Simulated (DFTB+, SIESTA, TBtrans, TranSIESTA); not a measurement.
# Green-function transport: butadienedithiolate between two C chains, part 4 of 6

A study of how the conductance of butadienedithiolate between two C chains changes with the level of theory. The current runs along the third cell vector; the first and last atoms are layers of the leads.

SIESTA 5.4.2, TranSIESTA 5.4.2, TBtrans 5.4.2, DFTB+ 25.1 with libNEGF and DFTB+ 25.1; PBE, numerical atomic orbitals (DZP), PseudoDojo norm-conserving files converted to PSML; other levels are named step by step (the session's first sound run).

So far, transmission at the Fermi level: step 4 (transmission at zero bias, case PBE, DZP) 0.341. Also open channels of the lead: step 4 2.00.

## (6) Transmission and current under bias, case PBE, DZP, bias 0.5 V

This step: PBE, numerical atomic orbitals (DZP), PseudoDojo norm-conserving files converted to PSML; open system by non-equilibrium Green functions (TBtrans 5.4.2).

The transmission is formed anew from the Hamiltonian under bias, and the current is its integral weighted by the difference of the leads' Fermi functions.

TBT.fdf

```
TS.Voltage 0.5 eV
%block TBT.k
  1 0 0 0.0
  0 1 0 0.0
  0 0 1 0.0
%endblock TBT.k
%block TBT.Contour.line
  from -2.0125 eV to 2.0125 eV
  delta 0.025 eV
  method mid-rule
%endblock TBT.Contour.line
TBT.T.Bulk true
TBT.DOS.Gf true
TBT.T.Eig 3
TBT.Elecs.Eta 0.0001 eV
TBT.DOS.A true
TBT.Current.Orb true
%include DEV.fdf
```

On the command line:

```sh
$ OMP_NUM_THREADS=1 tbtrans TBT.fdf > dzp.tbt0.5.out
```

Log:

```text
[set-up: chosen lines alone; mixer, timer, moment and ruler lines and repeats of a warning are left out throughout]
                           *  WELCOME TO TBtrans  *
reinit: Reading from file TBT.fdf
reinit: System Label: DEV
tbt: Number of transport k-points = 1
tbt: Electronic temperature (reference)             =  300.0000 K
tbt: Voltage                                        =    0.5000 Volts
tbt:           >> Electrodes <<
tbt: >> Left
tbt:   Chemical shift                               =    0.250000 eV
tbt:   Electronic temperature                       =  300.000000 K
tbt:   Electrode self-energy imaginary Eta          =  0.1000E-03 eV
tbt: >> Right
tbt:   Chemical shift                               =   -0.250000 eV
tbt:   Electronic temperature                       =  300.000000 K
tbt:   Electrode self-energy imaginary Eta          =  0.1000E-03 eV
ts:              >> TBtrans contour <<
 Left principal cell is perfect!
 Right principal cell is perfect!
Region (14): [A]-device
  [ 7 -- 20 ]
  [ 1 -- 6 ]
  [ 7 -- 11 ]
  [ 21 -- 26 ]
  [ 16 -- 20 ]
Region (4): [TRI] device region
tbt: [memory] sum of electrode and sparse: 1.722 MB
tbt: Estimated file size of DEV.TBT.nc: 10.371 MB
[...]
Currents (ensure entire Fermi function window):
Left -> Right, V [V] / I [A]: 0.500000     V / 0.667386E-05 A
Left -> Right, V [V] / P [W]: 0.500000     V / -.178866E-05 W
```

Wall time 9.1 s (1 MPI rank of Intel Xeon 6975P-C (Granite Rapids), shared host); peak memory 0.19 GiB.

Numbers from this step:

```
transmission at the Fermi level : 0.3382
current                         : 1.33e-5 A, both spins
```

One spin; bias 0.5 V. Table of transmission by energy, zero at the mean Fermi level:

| energy (eV) | transmission |
| --- | --- |
| -2.000 | 0.968 |
| -1.900 | 0.970 |
| -1.800 | 0.975 |
| -1.700 | 0.985 |
| -1.600 | 0.995 |
| -1.500 | 1.00 |
| -1.425 | 1.01 |
| -1.400 | 1.01 |
| -1.300 | 0.999 |
| -1.200 | 0.978 |
| -1.100 | 0.941 |
| -1.000 | 0.890 |
| -0.900 | 0.827 |
| -0.800 | 0.757 |
| -0.700 | 0.685 |
| -0.600 | 0.616 |
| -0.500 | 0.552 |
| -0.400 | 0.495 |
| -0.300 | 0.445 |
| -0.200 | 0.403 |
| -0.100 | 0.368 |
| 0.000 | 0.338 |
| 0.100 | 0.314 |
| 0.200 | 0.295 |
| 0.300 | 0.281 |
| 0.400 | 0.270 |
| 0.500 | 0.263 |
| 0.600 | 0.260 |
| 0.700 | 0.260 |
| 0.800 | 0.264 |
| 0.900 | 0.271 |
| 1.000 | 0.284 |
| 1.100 | 0.302 |
| 1.200 | 0.327 |
| 1.300 | 0.360 |
| 1.400 | 0.404 |
| 1.500 | 0.463 |
| 1.600 | 0.540 |
| 1.700 | 0.642 |
| 1.800 | 0.776 |
| 1.900 | 0.916 |
| 2.000 | 1.00 |

The current is 13.3 μA for both spins, so I/V is 0.345 G0. TBtrans prints one spin, half of that. By hand: Landauer's sum over the window from -0.25 to 0.25 eV: T at five even points is 0.423, 0.376, 0.338, 0.309, 0.288, Simpson's rule gives a mean of 0.344, and I ≈ 77.48 µS × 0.344 × 0.5 V = 13.3 μA, with sharp Fermi edges.

## (7) The open system under bias, bias 1 V

This step: PBE, numerical atomic orbitals (DZP), PseudoDojo norm-conserving files converted to PSML; open system by non-equilibrium Green functions (TranSIESTA 5.4.2).

The bias moves on to 1 V from the last converged density.

DEV.fdf

```
SystemLabel DEV
NumberOfAtoms 26
NumberOfSpecies 3
%block ChemicalSpeciesLabel
  1 6 C
  2 16 S
  3 1 H
%endblock ChemicalSpeciesLabel
LatticeConstant 1.0 Ang
%block LatticeVectors
  10.735780 0.000000 0.000000
  0.000000 9.000000 0.000000
  0.000000 0.000000 28.089054
%endblock LatticeVectors
AtomicCoordinatesFormat Ang
%block AtomicCoordinatesAndAtomicSpecies
  5.367890 4.500000 0.640000 1
  5.367890 4.500000 1.920000 1
  5.367890 4.500000 3.200000 1
  5.367890 4.500000 4.480000 1
  5.367890 4.500000 5.760000 1
  5.367890 4.500000 7.040000 1
  5.367890 4.500000 8.320000 1
  5.367890 4.500000 9.600000 1
  4.181592 4.499996 10.886544 2
  4.214478 4.499996 12.615867 1
  6.316402 4.499999 12.811223 3
  3.250003 4.499993 13.115964 3
  5.354812 4.499998 13.320422 1
  5.380971 4.499998 14.768632 1
  7.485780 4.499994 14.973092 3
  4.419381 4.500001 15.277831 3
  6.521305 4.499996 15.473188 1
  6.554191 4.499996 17.202511 2
  5.367890 4.500000 18.489054 1
  5.367890 4.500000 19.769054 1
  5.367890 4.500000 21.049054 1
  5.367890 4.500000 22.329054 1
  5.367890 4.500000 23.609054 1
  5.367890 4.500000 24.889054 1
  5.367890 4.500000 26.169054 1
  5.367890 4.500000 27.449054 1
%endblock AtomicCoordinatesAndAtomicSpecies
XC.Functional GGA
XC.Authors PBE
PAO.BasisSize DZP
PAO.EnergyShift 0.01 Ry
PAO.SplitNorm 0.15
Mesh.Cutoff 250 Ry
ElectronicTemperature 300 K
Spin non-polarized
MaxSCFIterations 120
SCF.MustConverge true
SCF.DM.Tolerance 0.002
SCF.H.Tolerance 0.03 eV
TS.SCF.DM.Tolerance 0.0001
TS.SCF.H.Tolerance 3.675e-04 Ry
SCF.Mixer.Method Pulay
SCF.Mixer.Weight 0.1
SCF.Mixer.History 4
WriteMullikenPop 1
%block kgrid.MonkhorstPack
  1 0 0 0.0
  0 1 0 0.0
  0 0 6 0.0
%endblock kgrid.MonkhorstPack
%block TS.Elecs
  Left
  Right
%endblock TS.Elecs
%block TS.Elec.Left
  HS ELEC.TSHS
  chemical-potential Left
  semi-inf-direction -A3
  electrode-position 1
  bulk true
  Eta 0.0001 eV
  Out-of-core true
  tbt.Out-of-core false
%endblock TS.Elec.Left
%block TS.Elec.Right
  HS ELEC.TSHS
  chemical-potential Right
  semi-inf-direction +A3
  electrode-position end -1
  bulk true
  Eta 0.0001 eV
  Out-of-core true
  tbt.Out-of-core false
%endblock TS.Elec.Right
%block TS.ChemPots
  Left
  Right
%endblock TS.ChemPots
%block TS.ChemPot.Left
  mu V/2
  contour.eq
    begin
      C-Left
      T-Left
    end
%endblock TS.ChemPot.Left
%block TS.Contour.C-Left
  part circle
  from -40.0 eV + V/2 to -10 kT + V/2
  points 25
  method g-legendre
%endblock TS.Contour.C-Left
%block TS.Contour.T-Left
  part tail
  from prev to inf
  points 10
  method g-fermi
%endblock TS.Contour.T-Left
%block TS.ChemPot.Right
  mu -V/2
  contour.eq
    begin
      C-Right
      T-Right
    end
%endblock TS.ChemPot.Right
%block TS.Contour.C-Right
  part circle
  from -40.0 eV - V/2 to -10 kT - V/2
  points 25
  method g-legendre
%endblock TS.Contour.C-Right
%block TS.Contour.T-Right
  part tail
  from prev to inf
  points 10
  method g-fermi
%endblock TS.Contour.T-Right
TS.Elecs.Neglect.Principal true
TS.Contours.Eq.Pole 2.5 eV
%block TS.Contours.nEq
  neq
%endblock TS.Contours.nEq
%block TS.Contour.nEq.neq
  part line
  from -|V|/2 - 5 kT to |V|/2 + 5 kT
  delta 0.02 eV
  method mid-rule
%endblock TS.Contour.nEq.neq
Diag.ParallelOverK true
SaveElectrostaticPotential true
DM.UseSaveDM true
SolutionMethod transiesta
TS.Voltage 1.0 eV
TS.SCF.dQ.Converge false
TS.Contours.nEq.Eta 0.005 eV
```

On the command line:

```sh
$ OMP_NUM_THREADS=1 siesta DEV.fdf > dzp.scf1.out
```

Log:

```text
[...]
initatomlists: Number of atoms, orbitals, and projectors:     26   306   216
siesta: k-grid: Number of k-points = 4
ts: Voltage                                         =    1.0000 Volts
Attempting to read DM, EDM from TSDE file... Succeeded...
InitMesh: MESH = 108 x 90 x 270 = 2624400
[...]
iscf     Eharris(eV)        E_KS(eV)     FreeEng(eV)     dDmax    Ef(eV) dHmax(eV)
[...]
ts-scf:   10    -5141.631089    -5141.638247    -5141.638247  0.000460 -4.625326  0.003887
ts-q:    46.303    22.483     1.583    22.483     1.586  0.310E-01
[...]
ts-q:    46.303    22.483     1.583    22.483     1.586  0.311E-01
ts-scf:   13    -5141.639190    -5141.639091    -5141.639091  0.000031 -4.625326  0.001107
[...]
SCF Convergence by DM+H criterion
max |DM_out - DM_in|         :     0.0000305350
max |H_out - H_in|      (eV) :     0.0011071472
     Q(TS) - Q(dev)          :     0.0310736054
SCF cycle converged after 13 iterations
Total charge                  [Q]  :     96.03107
Excess charge                [dQ]  :  3.10736E-02
siesta:         Total =   -3910.796856
siesta:         Fermi =      -4.625326
dhscf: Vacuum level (max, mean) =    0.455337   -0.352030 eV
Job completed
```

The job ended after 39 s (1 MPI rank; peak memory 0.55 GiB).

Numbers from this step:

```
excess charge of the open region : 0.0311 e
```

Electrostatic, mean over the points within 1.5 Å of the atoms' projections. The potential energy less that at 0 V, bias 1 V by z:

z (Å), potential energy less that at 0 V, bias 1 V (eV) and a bar from the least value:
```
        0      0.500 ##############################
        1      0.484 ##############################
        2      0.468 #############################
        3      0.453 #############################
        4      0.440 ############################
        5      0.430 ############################
        6      0.429 ############################
        7      0.438 ############################
        8      0.390 ###########################
        9      0.350 #########################
       10      0.293 ########################
       11      0.237 ######################
       12      0.141 ###################
       13      0.054 ################
       14     -0.016 ##############
       15     -0.102 ############
       16     -0.169 ##########
       17     -0.275 ######
       18     -0.315 #####
       19     -0.370 ####
       20     -0.400 ###
       21     -0.444 #
       22     -0.436 ##
       23     -0.436 ##
       24     -0.445 #
       25     -0.457 #
       26     -0.471 
       27     -0.486
```

The open region is not held to a fixed charge; it ends 0.031 electron over neutrality, which can shift levels.

## (8) Transmission and current under bias, case PBE, DZP, bias 1 V

This step: PBE, numerical atomic orbitals (DZP), PseudoDojo norm-conserving files converted to PSML; open system by non-equilibrium Green functions (TBtrans 5.4.2).

TBT.fdf: that of step 6 with these lines changed.

```diff
@@ -1,2 +1,2 @@
-TS.Voltage 0.5 eV
+TS.Voltage 1.0 eV
 %block TBT.k
```

On the command line:

```sh
$ OMP_NUM_THREADS=1 tbtrans TBT.fdf > dzp.tbt1.out
```

Log:

```text
[set-up: chosen lines alone; mixer, timer, moment and ruler lines and repeats of a warning are left out throughout]
                           *  WELCOME TO TBtrans  *
reinit: Reading from file TBT.fdf
reinit: System Label: DEV
tbt: Number of transport k-points = 1
tbt: Electronic temperature (reference)             =  300.0000 K
tbt: Voltage                                        =    1.0000 Volts
tbt:           >> Electrodes <<
tbt: >> Left
tbt:   Chemical shift                               =    0.500000 eV
tbt:   Electronic temperature                       =  300.000000 K
[...]
tbt:   Electronic temperature                       =  300.000000 K
tbt:   Electrode self-energy imaginary Eta          =  0.1000E-03 eV
ts:              >> TBtrans contour <<
 Left principal cell is perfect!
 Right principal cell is perfect!
Region (14): [A]-device
  [ 7 -- 20 ]
  [ 1 -- 6 ]
  [ 7 -- 11 ]
  [ 21 -- 26 ]
  [ 16 -- 20 ]
Region (4): [TRI] device region
tbt: [memory] sum of electrode and sparse: 1.722 MB
tbt: Estimated file size of DEV.TBT.nc: 10.371 MB
[...]
Currents (ensure entire Fermi function window):
Left -> Right, V [V] / I [A]:  1.00000     V / 0.136664E-04 A
Left -> Right, V [V] / P [W]:  1.00000     V / -.771321E-05 W
```

The job ended after 10 s (1 MPI rank; peak memory 0.2 GiB).

One spin; bias 1 V. Transmission against energy, zero at the mean Fermi level:

| energy (eV) | transmission |
| --- | --- |
| -2.000 | 0.955 |
| -1.900 | 0.957 |
| -1.800 | 0.964 |
| -1.700 | 0.974 |
| -1.600 | 0.986 |
| -1.500 | 0.994 |
| -1.425 | 0.997 |
| -1.400 | 0.996 |
| -1.300 | 0.987 |
| -1.200 | 0.964 |
| -1.100 | 0.925 |
| -1.000 | 0.872 |
| -0.900 | 0.807 |
| -0.800 | 0.736 |
| -0.700 | 0.665 |
| -0.600 | 0.597 |
| -0.500 | 0.535 |
| -0.400 | 0.479 |
| -0.300 | 0.432 |
| -0.200 | 0.391 |
| -0.100 | 0.357 |
| 0.000 | 0.330 |
| 0.100 | 0.307 |
| 0.200 | 0.290 |
| 0.300 | 0.276 |
| 0.400 | 0.267 |
| 0.500 | 0.261 |
| 0.600 | 0.258 |
| 0.700 | 0.259 |
| 0.800 | 0.264 |
| 0.900 | 0.273 |
| 1.000 | 0.287 |
| 1.100 | 0.306 |
| 1.200 | 0.333 |
| 1.300 | 0.369 |
| 1.400 | 0.417 |
| 1.500 | 0.481 |
| 1.600 | 0.566 |
| 1.700 | 0.679 |
| 1.800 | 0.799 |
| 1.900 | 0.910 |
| 2.000 | 0.991 |

The current is 27.3 μA for both spins, so I/V is 0.353 G0. TBtrans prints one spin, half of that.

## (9) The I-V curve, case PBE, DZP

This step: PBE, numerical atomic orbitals (DZP), PseudoDojo norm-conserving files converted to PSML; open system by non-equilibrium Green functions (SIESTA post-processed).

The currents of all voltages are gathered, beside the estimate that a fixed zero-bias T(E) would give.

The current through one cell, both spins by bias:

| bias (V) | self-consistent (μA) | from the zero-bias transmission (μA) |
| --- | --- | --- |
| 0.000 | 0 | 0 |
| 0.500 | 13.3 | 13.5 |
| 1.000 | 27.3 | 28.3 |

## (10) The junction at zero bias, case basis SZ

This step: PBE, numerical atomic orbitals (SZ), PseudoDojo norm-conserving files converted to PSML; open system by non-equilibrium Green functions (TranSIESTA 5.4.2).

Changed here: basis SZ. A smaller basis is cheaper as a rule and a larger one more complete; the conductance shows what that is worth. The electrode was run again at this level first.

DEV.fdf: that of step 7 with these lines changed.

```diff
@@ -45,3 +45,3 @@
 XC.Authors PBE
-PAO.BasisSize DZP
+PAO.BasisSize SZ
 PAO.EnergyShift 0.01 Ry
@@ -51,3 +51,3 @@
 Spin non-polarized
-MaxSCFIterations 120
+MaxSCFIterations 200
 SCF.MustConverge true
@@ -56,6 +56,6 @@
 TS.SCF.DM.Tolerance 0.0001
-TS.SCF.H.Tolerance 3.675e-04 Ry
+TS.SCF.H.Tolerance 2.205e-04 Ry
 SCF.Mixer.Method Pulay
 SCF.Mixer.Weight 0.1
-SCF.Mixer.History 4
+SCF.Mixer.History 10
 WriteMullikenPop 1
@@ -149,3 +149,3 @@
 SolutionMethod transiesta
-TS.Voltage 1.0 eV
+TS.Voltage 0 eV
 TS.SCF.dQ.Converge false
```

On the command line:

```sh
$ OMP_NUM_THREADS=1 siesta DEV.fdf > szp.scf0.out
```

Log:

```text
[...]
initatomlists: Number of atoms, orbitals, and projectors:     26    92   216
siesta: k-grid: Number of k-points = 4
ts: Voltage                                         =    0.0000 Volts
Attempting to read DM, EDM from TSDE file... Failed...
Attempting to read DM from file... Failed...
InitMesh: MESH = 108 x 90 x 270 = 2624400
[...]
iscf     Eharris(eV)        E_KS(eV)     FreeEng(eV)     dDmax    Ef(eV) dHmax(eV)
[...]
ts-scf:    7    -4985.071397    -4985.068642    -4985.068642  0.000041 -7.645797  0.008131
[...]
ts-q:    46.567    22.846     1.240    22.846     1.240  0.318E-01
ts-scf:   10    -4985.082825    -4985.082093    -4985.082093  0.000048 -7.645797  0.000680
[...]
SCF Convergence by DM+H criterion
max |DM_out - DM_in|         :     0.0000478890
max |H_out - H_in|      (eV) :     0.0006804636
     Q(TS) - Q(dev)          :     0.0317994802
SCF cycle converged after 10 iterations
Total charge                  [Q]  :     96.03180
Excess charge                [dQ]  :  3.17995E-02
siesta:         Total =   -3869.460534
siesta:         Fermi =      -7.645797
dhscf: Vacuum level (max, mean) =    0.145698   -0.632584 eV
Job completed
```

Elapsed: 44 s, on 1 MPI rank; peak memory 0.46 GiB.

Numbers from this step:

```
orbitals                         : 92
excess charge of the open region : 0.0318 e
```

The open region is not held to a fixed charge; it ends 0.032 electron over neutrality, which can shift levels. The largest force on an atom between the electrode layers and over 3 Å from them is 6.2 eV/Å, so this geometry lies far from its minimum at this level.

## (11) T(E) at 0 V, case basis SZ

This step: PBE, numerical atomic orbitals (SZ), PseudoDojo norm-conserving files converted to PSML; open system by non-equilibrium Green functions (TBtrans 5.4.2).

TBT.fdf: that of step 8 with these lines changed.

```diff
@@ -1,2 +1,2 @@
-TS.Voltage 1.0 eV
+TS.Voltage 0 eV
 %block TBT.k
```

On the command line:

```sh
$ OMP_NUM_THREADS=1 tbtrans TBT.fdf > szp.tbt0.out
```

Log:

```text
[set-up: chosen lines alone; mixer, timer, moment and ruler lines and repeats of a warning are left out throughout]
                           *  WELCOME TO TBtrans  *
reinit: Reading from file TBT.fdf
reinit: System Label: DEV
tbt: Number of transport k-points = 1
tbt: Electronic temperature (reference)             =  300.0000 K
tbt: No applied bias
tbt:           >> Electrodes <<
tbt: >> Left
tbt:   Chemical shift                               =    0.000000 eV
tbt:   Electronic temperature                       =  300.000000 K
[...]
tbt:   Electronic temperature                       =  300.000000 K
tbt:   Electrode self-energy imaginary Eta          =  0.1000E-03 eV
ts:              >> TBtrans contour <<
 Left principal cell is perfect!
 Right principal cell is perfect!
Region (14): [A]-device
  [ 7 -- 20 ]
  [ 1 -- 6 ]
  [ 7 -- 11 ]
  [ 21 -- 26 ]
  [ 16 -- 20 ]
Region (4): [TRI] device region
tbt: [memory] sum of electrode and sparse: 165.891 kB
tbt: Estimated file size of DEV.TBT.nc: 0.993 MB
[...]
Currents (ensure entire Fermi function window):
Left -> Right, V [V] / I [A]:  0.00000     V /  0.00000     A
Left -> Right, V [V] / P [W]:  0.00000     V /  0.00000     W
```

Elapsed: 1.2 s, on 1 MPI rank; peak memory 0.2 GiB.

One spin. Transmission against energy, zero at the Fermi level:

energy (eV), transmission and a bar from the least value:
```
   -2.000       0.99 #############################
   -1.900       1.00 #############################
   -1.800       1.00 ##############################
   -1.700       1.01 ##############################
   -1.600       1.01 ##############################
   -1.500       1.01 ##############################
   -1.400       0.99 #############################
   -1.300       0.96 ############################
   -1.200       0.91 ##########################
   -1.100       0.85 ########################
   -1.000       0.77 #####################
   -0.900       0.69 ###################
   -0.800       0.61 ################
   -0.700       0.54 #############
   -0.600       0.47 ###########
   -0.500       0.41 #########
   -0.400       0.36 #######
   -0.300       0.32 #####
   -0.200       0.29 ####
   -0.100       0.26 ###
    0.000       0.24 ##
    0.100       0.22 ##
    0.200       0.21 #
    0.300       0.19 #
    0.400       0.19 
    0.500       0.18 
    0.600       0.18 
    0.700       0.18 
    0.800       0.18 
    0.900       0.18 
    1.000       0.19 #
    1.100       0.20 #
    1.200       0.22 ##
    1.300       0.25 ###
    1.400       0.28 ####
    1.500       0.33 ######
    1.600       0.40 ########
    1.700       0.51 ############
    1.800       0.65 #################
    1.900       0.83 #######################
    2.000       0.98 #############################
```

The conductance is 0.239 G0, 30 % under that of the case PBE, DZP. The largest eigenchannels at the Fermi level pass 0.24 and 0.0026. The thermopower is positive, since T(E) falls through the Fermi level. By hand: Mott's formula S = −(π²k²T/3e) d ln T/dE has the factor 7.33 µV/K × eV at 300 K; T(−0.05 eV) = 0.2498 and T(+0.05 eV) = 0.2292 give a slope of -0.859 per eV and S ≈ 6.29 µV/K, against 6.32 from the full integral.

(Part 4 of 6 ends here.)

[Logs are printed without paths, hosts, clocks, repeated set-up lines and the standing remarks that a program may print on its own settings, such as how far it seeks lower states.]

[Hosts, paths, dates, database ids (printed as entryN), source tags and the programs' standing remarks are cut or masked in the printed files.]

[The hand estimate by Mott's formula is printed only where it lies within 25 % of the full integral.]
